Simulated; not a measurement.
# Magnetoresistance across the layers: Cu(111) / 2 Ni(111) / 7 Cu(111) / 2 Ni(111) / Cu(111), part 2 of 2

How do magnetoresistance and coupling change with the spacer in Cu(111) / 2 Ni(111) / 7 Cu(111) / 2 Ni(111) / Cu(111)?

unnamed code; plane-wave DFT, PBE, PAW files, collinear spin; ballistic transport by layer matching (Landauer), zero bias; PAW set soft_1.

So far, magnetoresistance (%): step 4 (magnetoresistance, 7-layer spacer) 7.96; step 8 (Cu(111) / 2 Ni(111) / 8 Cu(111) / 2 Ni(111) / Cu(111), spacer …) 28.7.

## 10. Parallel, 9-layer spacer, spacer layers 9

The spacer grows to 9 layers, parallel moments first.

This step: plane-wave DFT, PBE, PAW files, collinear spin; ballistic transport by layer matching (Landauer), zero bias; PAW set soft_1.

System of this step: Cu(111) / 2 Ni(111) / 9 Cu(111) / 2 Ni(111) / Cu(111). The cell holds 21 atoms: 17 Cu and 4 Ni. Cell: a = 2.556 Å, b = 2.556 Å, c = 43.215 Å, α = 90.0°, β = 90.0°, γ = 120.0°. It derives from Cu and Ni. Regions: lead, 8 atoms (8 Cu); films, 13 atoms (4 Ni and 9 Cu). The structure is stacked along c, and the current runs across the ab planes.

input.yaml reads:

```yaml
crystal:
  lattice:
    - [2.5561627297, 0.0, 0.0]
    - [-1.2780813649, 2.2137018601, 0.0]
    - [0.0, 0.0, 43.2145952384]
  atoms:
    - { symbol: Cu, position: [0.0, 0.0, 0.0241480699] }
    - { symbol: Cu, position: [0.3333333333, 0.6666666667, 0.0724442096] }
    - { symbol: Cu, position: [0.6666666667, 0.3333333333, 0.1207403493] }
    - { symbol: Cu, position: [0.0, 0.0, 0.169036489] }
    - { symbol: Ni, position: [0.3333333333, 0.6666666667, 0.215555262], spin: 1.0 }
    - { symbol: Ni, position: [0.6666666667, 0.3333333333, 0.2602966682], spin: 1.0 }
    - { symbol: Cu, position: [0.0, 0.0, 0.3068154412] }
    - { symbol: Cu, position: [0.3333333333, 0.6666666667, 0.3551115809] }
    - { symbol: Cu, position: [0.6666666667, 0.3333333333, 0.4034077206] }
    - { symbol: Cu, position: [0.0, 0.0, 0.4517038603] }
    - { symbol: Cu, position: [0.3333333333, 0.6666666667, 0.5] }
    - { symbol: Cu, position: [0.6666666667, 0.3333333333, 0.5482961397] }
    - { symbol: Cu, position: [0.0, 0.0, 0.5965922794] }
    - { symbol: Cu, position: [0.3333333333, 0.6666666667, 0.6448884191] }
    - { symbol: Cu, position: [0.6666666667, 0.3333333333, 0.6931845588] }
    - { symbol: Ni, position: [0.0, 0.0, 0.7397033318], spin: 1.0 }
    - { symbol: Ni, position: [0.3333333333, 0.6666666667, 0.784444738], spin: 1.0 }
    - { symbol: Cu, position: [0.6666666667, 0.3333333333, 0.830963511] }
    - { symbol: Cu, position: [0.0, 0.0, 0.8792596507] }
    - { symbol: Cu, position: [0.3333333333, 0.6666666667, 0.9275557904] }
    - { symbol: Cu, position: [0.6666666667, 0.3333333333, 0.9758519301] }
magnetization:
  spin_polarized: true
kpoints:
  mp_grid: { grid: [19, 19, 1] }
hamiltonian:
  xc: pbe
  pseudopotentials: { kind: paw, paw: { folder: soft_1 } }
scf:
  occupations: { method: fermi_dirac, width: 0.05 }
output:
  transmission:
    leads: [[0, 1]]
    kmesh: [28, 28]
    e_range: [-0.27, 0.27]
    de: 0.036
  write_potential: true
  write_density: true
  volumetric_format: npy
```

Command:

```console
> dft run input.yaml --threads 8 --pin off --max-ram 15360MiB --backend cpu --events-out ev --progress --plain --runs-dir out
```

Elapsed: 3.7 min, on 8 threads of Intel Xeon at 2.70GHz, shared host; peak memory 4.7 GiB.

This step gave:

```yaml
free_energy: -135986.8548 eV
energy_at_zero_smearing: -135986.7961 eV
absolute_magnetization: 2.220 μB
step_of_the_lead_s_potential: 5.8 meV
lead_conductance_per_cell: 0.7881 G₀
conductance_of_the_junction: 6.61e14 S/m²
junction_conductance_per_cell: 0.4827 G₀
estimated_errors_of_the_junction_s_conductance: 0.1, 0, 2.8, 5.5, 0.8 % (energy step, band edges, k-mesh, leads' steps, distance from neutral)
area_resistance_that_the_stack_adds_contact_term_taken_off_spin_by_spin: 0.4832 fΩ m²
```

Per spin. Table of transmission, zone mean by energy, zero at the Fermi level:

```tsv
energy (eV)	T up	T down
-0.270	0.548	0.531
-0.234	0.573	0.552
-0.198	0.616	0.536
-0.162	0.632	0.546
-0.126	0.632	0.529
-0.090	0.576	0.478
-0.054	0.558	0.440
-0.018	0.561	0.345
0.018	0.590	0.343
0.054	0.625	0.392
0.090	0.625	0.419
0.126	0.622	0.481
0.162	0.617	0.507
0.198	0.621	0.484
0.234	0.633	0.490
0.270	0.623	0.506
```

The conductance of the junction is 6.6e14 S/m², 20 % over the 5.5e14 S/m² of the last finished run.

## 11. Antiparallel, 9-layer spacer, spacer layers 9, alignment antiparallel

Changes to input.yaml since step 10:

```diff
@@ -21,4 +21,4 @@
     - { symbol: Cu, position: [0.6666666667, 0.3333333333, 0.6931845588] }
-    - { symbol: Ni, position: [0.0, 0.0, 0.7397033318], spin: 1.0 }
-    - { symbol: Ni, position: [0.3333333333, 0.6666666667, 0.784444738], spin: 1.0 }
+    - { symbol: Ni, position: [0.0, 0.0, 0.7397033318], spin: -1.0 }
+    - { symbol: Ni, position: [0.3333333333, 0.6666666667, 0.784444738], spin: -1.0 }
     - { symbol: Cu, position: [0.6666666667, 0.3333333333, 0.830963511] }
```

Elapsed: 5.6 min, on 8 threads; peak memory 4.9 GiB; 39 min of CPU time.

This step gave:

| Item | Value |
| --- | --- |
| free energy | -135986.8540 eV |
| energy at zero smearing | -135986.7951 eV |
| absolute magnetization | 2.182 μB |
| step of the lead's potential | 5.2 meV |
| lead conductance per cell | 0.7882 G₀ |
| conductance of the junction | 5.95e14 S/m² |
| junction conductance per cell | 0.4345 G₀ |
| estimated errors of the junction's conductance | 1.7, 0, 4.4, 6.3, 3.4 % (energy step, band edges, k-mesh, leads' steps, distance from neutral) |
| area resistance that the stack adds (contact term taken off, spin by spin) | 0.7543 fΩ m² |

Per spin. The transmission, zone mean, T up = T down by energy, zero at the Fermi level:

```tsv
energy (eV)	transmission, zone mean, T up = T down
-0.270	0.474
-0.234	0.492
-0.198	0.494
-0.162	0.481
-0.126	0.462
-0.090	0.428
-0.054	0.399
-0.018	0.388
0.018	0.466
0.054	0.480
0.090	0.502
0.126	0.483
0.162	0.484
0.198	0.501
0.234	0.524
0.270	0.553
```

The conductance of the junction is 5.9e14 S/m², 10.0 % under the 6.6e14 S/m² of the last finished run.

## 12. Cost and result by level

Times are for 8 threads of Intel Xeon at 2.70GHz, shared host. Results by setting:

```tsv
no.	spacer layers	alignment	conductance of the junction (S/m²)	magnetization (μB)	time	memory (GiB)
1	7	parallel	6.60e14	1.851	3.7 min	4.7
2	7	antiparallel	6.12e14	-7.22e-6	5.5 min	4.8
3	8	parallel	7.11e14	1.836	3.5 min	4.7
4	8	antiparallel	5.52e14	-7.67e-7	5.3 min	4.9
5	9	parallel	6.61e14	1.836	3.7 min	4.7
6	9	antiparallel	5.95e14	1.29e-5	5.6 min	4.9
```

## 13. Magnetoresistance, 9-layer spacer

This step: plane-wave DFT, PBE, PAW files, collinear spin; ballistic transport by layer matching (Landauer), zero bias; (parallel - antiparallel) / antiparallel conductance; PAW set soft_1.

Numbers from this step:

```yaml
parallel: 6.61e14
antiparallel: 5.95e14
magnetoresistance: 11.11 %
```

Parallel films pass 0.661 and antiparallel ones 0.595×10¹⁵ S/m², a magnetoresistance of 11 %: one spin passes both films easily only when they are parallel.

## 14. Coupling energy, 9-layer spacer

This step: plane-wave DFT, PBE, PAW files, collinear spin; ballistic transport by layer matching (Landauer), zero bias; (E parallel - E antiparallel) / 2A, printed in mJ/m^2; PAW set soft_1.

This step gave:

```yaml
e_parallel_less_e_antiparallel: -0.001037 eV
coupling_of_the_two_films: -1.468 mJ/m²
```

The parallel state lies lower, by 1.0 meV per cell.

## 15. Magnetoresistance against the spacer

This step: plane-wave DFT, PBE, PAW files, collinear spin; ballistic transport by layer matching (Landauer), zero bias; against the spacer's thickness; PAW set soft_1.

Table of magnetoresistance by spacer:

```tsv
spacer (layers)	magnetoresistance (%)
7.000	7.96
8.000	28.7
9.000	11.1
```

## 16. Coupling against the spacer

Table of coupling of the two films by spacer:

```tsv
spacer (layers)	coupling of the two films (mJ/m²)
7.000	-3.58
8.000	-1.47
9.000	-1.47
```

## 17. Outcome

```yaml
magnetoresistance_7_spacer_layers: 7.96 %
magnetoresistance_8_spacer_layers: 28.7 %
magnetoresistance_9_spacer_layers: 11.1 %
e_parallel_less_e_antiparallel_7_spacer_layers: -2.53 meV
e_parallel_less_e_antiparallel_8_spacer_layers: -1.04 meV
e_parallel_less_e_antiparallel_9_spacer_layers: -1.04 meV
```

In words: The ballistic magnetoresistance lies between 8.0 and 29 % over these spacers. The energy difference changes sign 0 times along the series. The cell repeats, so the films also couple across the lead, and with one k-point along the stack and this mesh differences under about 1 meV aren't converged. Interfaces are ideal and not relaxed. One magnetic start was tried for each arrangement, and the two spins conduct in parallel without mixing. Ni(111) is stretched by 2.6 % in plane to fit Cu(111), at its own atomic volume.

[Logs are printed without paths, hosts, clocks, repeated set-up lines and the standing remarks that a program may print on its own settings, such as how far it seeks lower states.]

[Hosts, paths, dates, database ids (printed as entryN), source tags and the programs' standing remarks are cut or masked in the printed files.]
